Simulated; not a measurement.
# Depolarisation of Na on W(100): the Topping model put to the test

In Topping's model the dipole per adsorbate falls as μ = μ₀/(1 + 9αn^(3/2)), with n the density and α a polarisability, so 1/μ is a straight line in n^(3/2).

How it was computed: unnamed code, plane waves with PAW datasets (the program's set soft_2), PBE; 5 layers at the tabulated experimental lattice constant with the lower two held, adsorbates relaxed from the hollow site, dipole correction. μ is the change of the cell's dipole per adsorbate, positive end outwards.

```
     run  n^(3/2) (nm⁻³)  1/μ (1/D)
0.111 ML            1.17      0.446
 0.25 ML            3.96          ?
    1 ML           31.69      2.398
```

**Question.** What value belongs in the row marked “?”, and how far can the other rows tell?

Two rows fix a line: slope = (2.398 − 0.446) / (31.69 − 1.17) = 0.06396, intercept 0.37114. The intercept gives μ₀ = 1/0.3711 = 2.69 D, and slope over intercept 9α = 0.172 nm³, or α = 19 Å³, an effective value that holds the metal's image. At 3.96 it gives 0.06396 × 3.96 + 0.37114 = 0.624 1/D. Rounding of the rows alone allows about ±0.001 1/D there; two rows can't show whether the line holds.

The run itself gives 0.711 1/D: a miss of +0.087 1/D, or 12.2 % of the value. In dipoles that is 1.60 D predicted against 1.41 D found. A miss this large means that the model doesn't hold over this range, and μ₀ and α above are fit values without physical meaning.

Caveats: Heights and bonding change with coverage, which the model leaves out; its factor is about 9 for square and hexagonal arrays and differs for rectangular ones and rows; and slabs this thin add errors of their own. Other coverages were run too and are left out of this fit, which takes cells with one adsorbate each. The test is put only to electropositive adsorbates whose dipole falls by a fifth or more between the two rows shown.

Wall times in the study that this comes from, which may hold more runs than are used here (PBE, cutoff 420 eV), all on 4 threads of Arm Neoverse V2, shared host:

| run | formula | atoms | k-mesh | wall time |
| --- | --- | --- | --- | --- |
| relaxation of atoms | W | 5 | 12×12×1 | 23 s |
| relaxation of atoms | NaW45 | 46 | 4×4×1 | 57 min |
| relaxation of atoms and DOS | NaW20 | 21 | 6×6×1 | 8.9 min |
| relaxation of atoms and DOS | NaW10 | 22 | 6×6×1 | 3.7 min |
| relaxation of atoms | NaW5 | 6 | 12×12×1 | 28 s |

[Logs are printed without paths, hosts, clocks, repeated set-up lines and the standing remarks that a program may print on its own settings, such as how far it seeks lower states.]
